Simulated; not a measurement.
# KLiF2 (invented, alpha-NaFeO2 type): band edges against volume, part 3 of 5

How does the volume move the gap of KLiF2 (invented, alpha-NaFeO2 type)? The cell was relaxed beforehand at this level; its volume lies 13.8 % under that of the starting entry.

DFT LDA, scalar-relativistic, plane waves, PAW.

So far, gap on the ground-state mesh (eV): step 2 (tighter thresholds) 6.79; step 3 (effective masses) 6.79; step 4 (another volume, V/V0 1.06) 6.54; step 6 (curvature at the band edges, V/V0 1.06) 6.54.

### Step 7. Another volume, V/V0 1.03

The next volume of the series.

The cell differs from the one that the last finished run ended in (a 5.864 → 5.849 Å, b 5.864 → 5.849 Å, c 5.864 → 5.849 Å, α 32.1 → 31.7°, β 32.1 → 31.7°, γ 32.1 → 31.7°).

input.yaml

```yaml
crystal:
  lattice:
    - [1.59799191, 0.9226010594, 5.5507327052]
    - [-1.59799191, 0.9226010594, 5.5507327052]
    - [0.0, -1.8452021188, 5.5507327052]
  atoms:
    - { symbol: Li, position: [1.0, 0.0, 0.0] }
    - { symbol: K, position: [0.5, 0.5, 0.5] }
    - { symbol: F, position: [0.2693214086, 0.2693214086, 0.2693214086] }
    - { symbol: F, position: [0.7306785914, 0.7306785914, 0.7306785914] }
kpoints:
  mp_grid: { grid: [9, 9, 9] }
hamiltonian:
  xc: lda
scf:
  occupations: { method: gaussian, width: 0.02 }
output:
  forces: true
  stress: true
  eigenvalues: true
  write_density: true
  write_potential: true
  elf: true
  volumetric_format: npy
relax:
  adjacent_minimum: "off"
  f_tol: 0.001
  max_steps: 60
  cell: { stress_tol: 0.02, fix: [volume] }
```

On the command line:

```bash
> dft run input.yaml --threads 4 --pin off --max-ram 8192MiB --backend cpu --events-out ev --progress --plain --runs-dir out
```

Numbers of over 12 decimals in the logs are rounded to 6 here.

Output:

```text
[...]
Crystal: 4 atoms, lattice volume = 49.101 Å³
Basis set: ecut = 420 eV, 985 PW (Γ), FFT grids on a1−a2, a2, −a2+a3
Bands: 17, of which v1, the nominal top of the filled ones, is band 13 counted from 1 (12 counted from 0)
Symmetry: 12 space group operations
[...]
k-points: 85 of 729
[...]
cell:  # Å, volume = 49.1010 Å³
    - [1.601474, 0.924611, 5.526622]
    - [-1.601474, 0.924611, 5.526622]
    - [0, -1.849223, 5.526622]
  atoms:
    - { symbol: Li, position: [1.0, 5.551115123125783e-17, -5.551115123125783e-17] }
    - { symbol: K, position: [0.5, 0.5, 0.500000] }
    - { symbol: F, position: [0.268844, 0.268844, 0.268844] }
    - { symbol: F, position: [0.731156, 0.731156, 0.731156] }
[key lines of the parts left out:]
SCF converged after 6 iterations
Free energy (F): -3290.894771 eV
Fermi energy:    5.339733 eV
P = ⅓ Tr σ = -1.4746 GPa (-14.746 kbar)
```

Run time: 4.8 s. Hardware: 4 threads of Intel Xeon Platinum 8488C (Sapphire Rapids), shared host; peak memory 0.45 GiB; 17 s of CPU time.

Step by step:

| step | energy less that of the first step (eV) | largest force component (eV/Å) | pressure (GPa) | volume (Å³) |
| --- | --- | --- | --- | --- |
| 1 | 0.0000 | 0.0683 | -1.67 | 49.10 |
| 2 | -0.0009 | 0.0075 | -1.50 | 49.10 |
| 3 | -0.0009 | 0.0001 | -1.48 | 49.10 |
| 4* | -0.0009 | 0.0001 | -1.48 | 49.10 |
| 5 | -0.0009 | 0.0001 | -1.47 | 49.10 |
| 6* | -0.0009 | 0.0001 | -1.47 | 49.10 |

Relaxation steps marked * repeat the geometry before them on a plane-wave basis chosen anew for their cell, so energy and pressure can jump there.

The run keeps the 12 symmetry operations that it works with, so distortions that break them were not tested.

| conventional cell, symmetrised | before | after | change |
| --- | --- | --- | --- |
| a (Å) | 3.196 | 3.203 | +0.2 % |
| b (Å) | 3.196 | 3.203 | +0.2 % |
| c (Å) | 16.652 | 16.580 | -0.4 % |
| volume (Å³/atom) | 12.28 | 12.28 | -0.0 % |

The relaxed structure:

```xyz
4
Lattice="1.6015 0.9246 5.5266 -1.6015 0.9246 5.5266 0.0000 -1.8492 5.5266" Properties=species:S:1:pos:R:3 pbc="T T T"
Li    1.6015    0.9246    5.5266
K     0.0000    0.0000    8.2899
F     0.0000    0.0000    4.4574
F     0.0000    0.0000   12.1225
```

The relaxation ends with a largest force component of 1.4e-4 eV/Å.

### Step 8. Bands over the whole zone, V/V0 1.03

input.yaml

```yaml
crystal:
  lattice:
    - [1.6014737899, 0.9246113237, 5.5266224455]
    - [-1.6014737899, 0.9246113237, 5.5266224455]
    - [0.0, -1.8492226474, 5.5266224455]
  atoms:
    - { symbol: Li, position: [1.0, 0.0, 0.0] }
    - { symbol: K, position: [0.5, 0.5, 0.5] }
    - { symbol: F, position: [0.2688438554, 0.2688438554, 0.2688438554] }
    - { symbol: F, position: [0.7311561446, 0.7311561446, 0.7311561446] }
kpoints:
  mp_grid: { grid: [9, 9, 9] }
  band_path:
    path:
      - [[0.0, 0.0, 0.0], [0.5, 0.5, 0.5], [0.81467351, 0.18532649, 0.5]]
      - [[0.5, -0.18532649, 0.18532649], [0.5, 0.0, 0.0], [0.0, 0.0, 0.0], [0.34266325, -0.34266325, 0.0]]
      - [[0.65733675, 0.0, 0.34266325], [0.5, 0.0, 0.5], [0.0, 0.0, 0.0]]
    npoints: 8
hamiltonian:
  xc: lda
scf:
  occupations: { method: gaussian, width: 0.01 }
  n_extra_bands: 10
output:
  eigenvalues: true
  boltztrap: { nscf_kmesh: [18, 18, 18] }
checkpoint:
  read: start.run
  write: ck
  compress: false
  write_wavefunctions: false
  write_every: 100000
```

Output:

```text
[...]
Crystal: 4 atoms, lattice volume = 49.101 Å³
Basis set: ecut = 420 eV, 979 PW (Γ), FFT grids on a1−a2, a2, −a2+a3
Bands: 23, of which v1, the nominal top of the filled ones, is band 13 counted from 1 (12 counted from 0)
Symmetry: 12 space group operations
[...]
k-points: 85 of 729
[...]
--- Band table (eV; the first three rows and the last of 85) ---
  k-point 0: bands = [... 9 lower, 1.4845, 1.8201, 1.8201, 2.0081, 8.6713, 11.1298, 12.0597, 13.2518, ... 6 higher]
  k-point 1: bands = [... 9 lower, 1.4250, 1.6534, 1.8216, 1.9383, 9.0909, 11.3478, 11.8603, 13.3112, ... 6 higher]
  k-point 2: bands = [... 9 lower, 1.2813, 1.2830, 1.8033, 1.8176, 10.0612, 11.1469, 12.2260, 13.5362, ... 6 higher]
  k-point 84: bands = [... 9 lower, 1.5598, 1.6599, 1.6845, 1.7192, 9.6832, 11.3961, 11.4925, 12.8686, ... 6 higher]
[key lines of the parts left out:]
SCF converged after 3 iterations
Free energy (F): -3290.894771 eV
Fermi energy:    5.339731 eV
```

It took 3.8 s on 4 threads; peak memory 0.59 GiB.

The electronic bands at the labelled points (eV, zero at the Fermi level of the run; v1 is the highest filled band, c1 the lowest empty one):

| point | v4 | v3 | v2 | v1 | c1 | c2 | c3 |
| --- | --- | --- | --- | --- | --- | --- | --- |
| Γ | -3.85 | -3.52 | -3.52 | -3.33 | 3.33 | 5.79 | 6.72 |
| halfway | -3.81 | -3.59 | -3.57 | -3.57 | 3.65 | 5.73 | 6.46 |
| T | -3.71 | -3.71 | -3.66 | -3.66 | 4.02 | 5.80 | 6.01 |
| halfway | -4.15 | -3.84 | -3.56 | -3.46 | 5.56 | 5.96 | 6.99 |
| H2 | -4.65 | -4.38 | -3.63 | -3.57 | 6.29 | 6.59 | 8.46 |
| jump to H0 | -4.65 | -4.38 | -3.63 | -3.57 | 6.29 | 6.59 | 8.46 |
| halfway | -4.40 | -4.07 | -3.87 | -3.53 | 5.25 | 7.49 | 7.68 |
| L | -4.32 | -4.23 | -3.55 | -3.47 | 4.43 | 6.82 | 8.61 |
| halfway | -4.11 | -4.10 | -3.56 | -3.52 | 4.91 | 5.76 | 7.12 |
| Γ | -3.85 | -3.52 | -3.52 | -3.33 | 3.33 | 5.79 | 6.72 |
| halfway | -4.30 | -3.92 | -3.77 | -3.67 | 5.60 | 5.72 | 6.99 |
| S0 | -4.71 | -4.34 | -3.70 | -3.54 | 6.39 | 6.53 | 8.35 |
| jump to S2 | -4.71 | -4.34 | -3.70 | -3.54 | 6.39 | 6.53 | 8.35 |
| halfway | -4.47 | -4.19 | -3.76 | -3.51 | 5.05 | 7.44 | 8.15 |
| F | -4.10 | -3.98 | -3.78 | -3.76 | 4.41 | 7.61 | 7.95 |
| halfway | -4.04 | -3.94 | -3.65 | -3.58 | 4.94 | 5.89 | 6.99 |
| Γ | -3.85 | -3.52 | -3.52 | -3.33 | 3.33 | 5.79 | 6.72 |

The electronic bands as a text plot (rows in eV, shown from -5.3 to 6.0 only; labels by their first letter):

```
    5.8 |+++++++  +++++           ++ ++++  +++++   +       ++  ++
    5.3 |                 +
    4.8 |        +         ++  ++++        +        ++   ++++
    4.4 |     +++            ++    +                  +++    +
    3.9 |  +++                      +    ++                   +
    3.4 |++                          ++++                      ++
    2.9 |
    2.5 |
    2.0 |
    1.5 |
    1.0 |
    0.6 |
    0.1 |
   -0.4 |
   -0.9 |
   -1.3 |
   -1.8 |
   -2.3 |
   -2.7 |
   -3.2 |*         ***              *******                   ***
   -3.7 |********************************************************
   -4.2 |    ************************    **********************
   -4.6 |  ********  ***************       *******************
   -5.1 |**       ****************  *******  *************    ***
         Γ   T        H|H    L         Γ         S|S   F        Γ
```

On this path the gap is direct, 6.66 eV, with the valence top at Γ and the conduction bottom at Γ.

### Step 9. Effective masses, V/V0 1.03

input.yaml, the sections that differ from step 8:

```yaml
kpoints:
  mp_grid: { grid: [9, 9, 9] }
output:
  eigenvalues: true
  eigenstates:
    kpoints:
      - [0.0, 0.0, 0.0]
      - [0.00203906, -0.00203906, 0.0]
      - [0.001177252, 0.001177252, -0.002354503]
      - [0.007036714, 0.007036714, 0.007036714]
      - [0.002274276, -0.00060939, -0.001664885]
      - [0.00060939, -0.002274276, 0.001664885]
      - [0.006417541, 0.003533875, 0.004975708]
      - [-0.003533875, -0.006417541, -0.004975708]
      [... 151 more points cut here ...]
# crystal, hamiltonian, scf, checkpoint: as in step 8
```

Output:

```text
[...]
Crystal: 4 atoms, lattice volume = 49.101 Å³
Basis set: ecut = 420 eV, 979 PW (Γ), FFT grids on a1−a2, a2, −a2+a3
Bands: 23, of which v1, the nominal top of the filled ones, is band 13 counted from 1 (12 counted from 0)
Symmetry: 12 space group operations
[...]
k-points: 85 of 729
[...]
--- Band table (eV; the first three rows and the last of 85) ---
  k-point 0: bands = [... 9 lower, 1.4845, 1.8201, 1.8201, 2.0081, 8.6713, 11.1298, 12.0597, 13.2518, ... 6 higher]
  k-point 1: bands = [... 9 lower, 1.4250, 1.6534, 1.8216, 1.9383, 9.0909, 11.3478, 11.8603, 13.3112, ... 6 higher]
  k-point 2: bands = [... 9 lower, 1.2813, 1.2830, 1.8033, 1.8176, 10.0612, 11.1469, 12.2260, 13.5362, ... 6 higher]
  k-point 84: bands = [... 9 lower, 1.5598, 1.6599, 1.6845, 1.7192, 9.6832, 11.3961, 11.4925, 12.8686, ... 6 higher]
[key lines of the parts left out:]
SCF converged after 3 iterations
Free energy (F): -3290.894771 eV
Fermi energy:    5.339731 eV
```

Run time: 1.8 s. Hardware: 4 threads; peak memory 0.43 GiB.

Principal masses from central differences at 0.008 and 0.03 1/Å; none where several bands meet, where no mass tensor could be fitted or where the gap at the point is too small for a parabola. Band extrema:

| band | point | k1 | k2 | k3 | valleys in the zone | degeneracy | E - E_VBM (eV) | direct gap there (eV) | m1 (m_e) | m2 (m_e) | m3 (m_e) | DOS mass of one valley (m_e) | conductivity mass (m_e) | non-parabolicity (1/eV) |
| --- | --- | --- | --- | --- | --- | --- | --- | --- | --- | --- | --- | --- | --- | --- |
| conduction | Γ | 0 | 0 | 0 | 1 | 1 | 6.663 | 6.663 | 0.563 | 0.564 | 0.809 | 0.635 | 0.627 | - |
| valence | Γ | 0 | 0 | 0 | 1 | 1 | 0 | 6.663 | 1.05 | 3.22 | 3.23 | 2.22 | 1.91 | - |
| valence | (0.24,0.38,0.64) | 0.2417 | 0.3796 | -0.3612 | 12 | 1 | -0.0956 | 8.72 | 1.34 | 4.3 | 11.2 | 4 | 2.8 | - |

At V/V0 = 1.03 the gap is 6.66 eV, from Γ to Γ, against 6.54 eV (Γ to Γ) at 1.06.

### Step 10. Another volume, V/V0 0.97

The next volume of the series.

The cell differs from the one that the last finished run ended in (a 5.828 → 5.734 Å, b 5.828 → 5.734 Å, c 5.828 → 5.734 Å).

input.yaml

```yaml
crystal:
  lattice:
    - [1.566340147, 0.9043269055, 5.4407881711]
    - [-1.566340147, 0.9043269055, 5.4407881711]
    - [0.0, -1.808653811, 5.4407881711]
  atoms:
    - { symbol: Li, position: [1.0, 0.0, 0.0] }
    - { symbol: K, position: [0.5, 0.5, 0.5] }
    - { symbol: F, position: [0.2693214086, 0.2693214086, 0.2693214086] }
    - { symbol: F, position: [0.7306785914, 0.7306785914, 0.7306785914] }
kpoints:
  mp_grid: { grid: [9, 9, 9] }
hamiltonian:
  xc: lda
scf:
  occupations: { method: gaussian, width: 0.02 }
output:
  forces: true
  stress: true
  eigenvalues: true
relax:
  adjacent_minimum: "off"
  f_tol: 0.001
  max_steps: 60
  cell: { stress_tol: 0.02, fix: [volume] }
```

Output:

```text
[...]
Crystal: 4 atoms, lattice volume = 46.241 Å³
Basis set: ecut = 420 eV, 889 PW (Γ), FFT grids on a1−a3, a2−a3, a3
Bands: 17, of which v1, the nominal top of the filled ones, is band 13 counted from 1 (12 counted from 0)
Symmetry: 12 space group operations
[...]
k-points: 85 of 729
[...]
--- Relaxed structure (4 steps of the walk, 4 accepted, 2 SCFs on fresh bases) ---
[...]
cell:  # Å, volume = 46.2407 Å³
    - [1.562548, 0.902137, 5.467231]
    - [-1.562548, 0.902137, 5.467231]
    - [0, -1.804275, 5.467231]
  atoms:
    - { symbol: Li, position: [1.0, 0.0, -5.551115123125783e-17] }
    - { symbol: K, position: [0.500000, 0.500000, 0.500000] }
    - { symbol: F, position: [0.269787, 0.269787, 0.269787] }
    - { symbol: F, position: [0.730213, 0.730213, 0.730213] }
[key lines of the parts left out:]
SCF converged after 5 iterations
Free energy (F): -3290.894098 eV
Fermi energy:    6.062612 eV
P = ⅓ Tr σ = 1.7230 GPa (17.230 kbar)
```

It took 4.4 s on 4 threads; peak memory 0.45 GiB; 15 s of CPU time.

Relaxation path:

| step | energy less that of the first step (eV) | largest force component (eV/Å) | pressure (GPa) | volume (Å³) |
| --- | --- | --- | --- | --- |
| 1 | 0.0000 | 0.0785 | 1.97 | 46.24 |
| 2 | -0.0010 | 0.0122 | 1.77 | 46.24 |
| 3 | -0.0010 | 0.0000 | 1.73 | 46.24 |
| 4* | -0.0011 | 0.0000 | 1.73 | 46.24 |
| 5 | -0.0011 | 0.0000 | 1.72 | 46.24 |
| 6* | -0.0011 | 0.0000 | 1.72 | 46.24 |

Relaxation steps marked * repeat the geometry before them on a plane-wave basis chosen anew for their cell, so energy and pressure can jump there.

The run keeps the 12 symmetry operations that it works with, so distortions that break them were not tested.

| conventional cell, symmetrised | before | after | change |
| --- | --- | --- | --- |
| a (Å) | 3.133 | 3.125 | -0.2 % |
| b (Å) | 3.133 | 3.125 | -0.2 % |
| c (Å) | 16.322 | 16.402 | +0.5 % |
| volume (Å³/atom) | 11.56 | 11.56 | -0.0 % |

The relaxed structure:

```xyz
4
Lattice="1.5625 0.9021 5.4672 -1.5625 0.9021 5.4672 0.0000 -1.8043 5.4672" Properties=species:S:1:pos:R:3 pbc="T T T"
Li    1.5625    0.9021    5.4672
K     0.0000    0.0000    8.2008
F     0.0000    0.0000    4.4250
F     0.0000    0.0000   11.9767
```

The cell shrank by 0.0 % in volume. First to last step the energy falls by 0.001 eV, across changes of basis; the largest move, 0.008 Å, is that of F4 and 1 other atom alike.

### Step 11. Bands over the whole zone, V/V0 0.97

input.yaml

```yaml
crystal:
  lattice:
    - [1.5625476479, 0.9021373051, 5.4672311729]
    - [-1.5625476479, 0.9021373051, 5.4672311729]
    - [0.0, -1.8042746103, 5.4672311729]
  atoms:
    - { symbol: Li, position: [1.0, 0.0, 0.0] }
    - { symbol: K, position: [0.5, 0.5, 0.5] }
    - { symbol: F, position: [0.2697868342, 0.2697868342, 0.2697868342] }
    - { symbol: F, position: [0.7302131658, 0.7302131658, 0.7302131658] }
kpoints:
  mp_grid: { grid: [9, 9, 9] }
  band_path:
    path:
      - [[0.0, 0.0, 0.0], [0.5, 0.5, 0.5], [0.81518156, 0.18481844, 0.5]]
      - [[0.5, -0.18481844, 0.18481844], [0.5, 0.0, 0.0], [0.0, 0.0, 0.0], [0.34240922, -0.34240922, 0.0]]
      - [[0.65759078, 0.0, 0.34240922], [0.5, 0.0, 0.5], [0.0, 0.0, 0.0]]
    npoints: 8
hamiltonian:
  xc: lda
scf:
  occupations: { method: gaussian, width: 0.01 }
  n_extra_bands: 10
output:
  eigenvalues: true
  boltztrap: { nscf_kmesh: [18, 18, 18] }
checkpoint:
  read: start.run
  write: ck
  compress: false
  write_wavefunctions: false
  write_every: 100000
```

Output:

```text
[...]
Crystal: 4 atoms, lattice volume = 46.241 Å³
Basis set: ecut = 420 eV, 889 PW (Γ), FFT grids on a1−a3, a2−a3, a3
Bands: 23, of which v1, the nominal top of the filled ones, is band 13 counted from 1 (12 counted from 0)
Symmetry: 12 space group operations
[...]
k-points: 85 of 729
[...]
--- Band table (eV; the first three rows and the last of 85) ---
  k-point 0: bands = [... 9 lower, 2.0269, 2.3892, 2.3892, 2.6015, 9.5237, 11.8187, 12.9547, 13.8694, ... 6 higher]
  k-point 1: bands = [... 9 lower, 1.9584, 2.2074, 2.3915, 2.5214, 9.9651, 12.0629, 12.6402, 14.0234, ... 6 higher]
  k-point 2: bands = [... 9 lower, 1.7957, 1.8058, 2.3683, 2.3880, 10.8864, 11.9216, 12.9774, 14.2999, ... 6 higher]
  k-point 84: bands = [... 9 lower, 2.0987, 2.2245, 2.2484, 2.2856, 10.4436, 12.1488, 12.4729, 13.5131, ... 6 higher]
[key lines of the parts left out:]
SCF converged after 7 iterations
Free energy (F): -3290.894098 eV
Fermi energy:    6.062612 eV
```

Wall time 3.7 s (4 threads); peak memory 0.57 GiB; 14 s of CPU time.

### Step 12. Effective masses, V/V0 0.97

input.yaml, the sections that differ from step 11:

```yaml
kpoints:
  mp_grid: { grid: [9, 9, 9] }
output:
  eigenvalues: true
  eigenstates:
    kpoints:
      - [0.0, 0.0, 0.0]
      - [0.001989497, -0.001989497, 0.0]
      - [0.001148637, 0.001148637, -0.002297274]
      - [0.006961095, 0.006961095, 0.006961095]
      - [0.002218996, -0.000594578, -0.001624418]
      - [0.000594578, -0.002218996, 0.001624418]
      - [0.006329025, 0.00351545, 0.004922237]
      - [-0.00351545, -0.006329025, -0.004922237]
      [... 204 more points cut here ...]
# crystal, hamiltonian, scf, checkpoint: as in step 11
```

Output:

```text
[...]
Crystal: 4 atoms, lattice volume = 46.241 Å³
Basis set: ecut = 420 eV, 889 PW (Γ), FFT grids on a1−a3, a2−a3, a3
Bands: 23, of which v1, the nominal top of the filled ones, is band 13 counted from 1 (12 counted from 0)
Symmetry: 12 space group operations
[...]
k-points: 85 of 729
[...]
--- Band table (eV; the first three rows and the last of 85) ---
  k-point 0: bands = [... 9 lower, 2.0269, 2.3892, 2.3892, 2.6015, 9.5237, 11.8187, 12.9547, 13.8694, ... 6 higher]
  k-point 1: bands = [... 9 lower, 1.9584, 2.2074, 2.3915, 2.5214, 9.9651, 12.0629, 12.6402, 14.0234, ... 6 higher]
  k-point 2: bands = [... 9 lower, 1.7957, 1.8058, 2.3683, 2.3880, 10.8864, 11.9216, 12.9774, 14.2999, ... 6 higher]
  k-point 84: bands = [... 9 lower, 2.0987, 2.2245, 2.2484, 2.2856, 10.4436, 12.1488, 12.4729, 13.5131, ... 6 higher]
[key lines of the parts left out:]
SCF converged after 7 iterations
Free energy (F): -3290.894098 eV
Fermi energy:    6.062612 eV
```

The job ended after 1.9 s (4 threads; peak memory 0.42 GiB).

Principal masses from central differences at 0.008 and 0.03 1/Å; none where several bands meet, where no mass tensor could be fitted or where the gap at the point is too small for a parabola. Band extrema:

| band | point | k1 | k2 | k3 | valleys in the zone | degeneracy | E - E_VBM (eV) | direct gap there (eV) | m1 (m_e) | m2 (m_e) | m3 (m_e) | DOS mass of one valley (m_e) | conductivity mass (m_e) | non-parabolicity (1/eV) |
| --- | --- | --- | --- | --- | --- | --- | --- | --- | --- | --- | --- | --- | --- | --- |
| conduction | Γ | 0 | 0 | 0 | 1 | 1 | 6.922 | 6.922 | 0.551 | 0.551 | 0.919 | 0.654 | 0.636 | - |
| conduction | F | 0 | -0.5 | -0.5 | 3 | 1 | 7.609 | 8.088 | 0.488 | 1.09 | 11.9 | 1.85 | 0.983 | - |
| valence | Γ | 0 | 0 | 0 | 1 | 1 | 0 | 6.922 | 1.02 | 2.99 | 2.99 | 2.09 | 1.82 | - |
| valence | (0.24,0.38,0.64) | 0.245 | 0.3809 | -0.3638 | 12 | 1 | -0.1042 | 8.722 | 1.18 | 4.04 | 10.3 | 3.67 | 2.52 | - |

At V/V0 = 0.97 the gap is 6.92 eV, from Γ to Γ, against 6.66 eV (Γ to Γ) at 1.03.

(Continued in part 4 of 5.)

[Launcher and loader lines and one remark on files are left out of these logs.]

[Logs are printed without paths, hosts, clocks, repeated set-up lines and the standing remarks that a program may print on its own settings, such as how far it seeks lower states.]

[Hosts, paths, dates, database ids (printed as entryN), source tags and the programs' standing remarks are cut or masked in the printed files.]
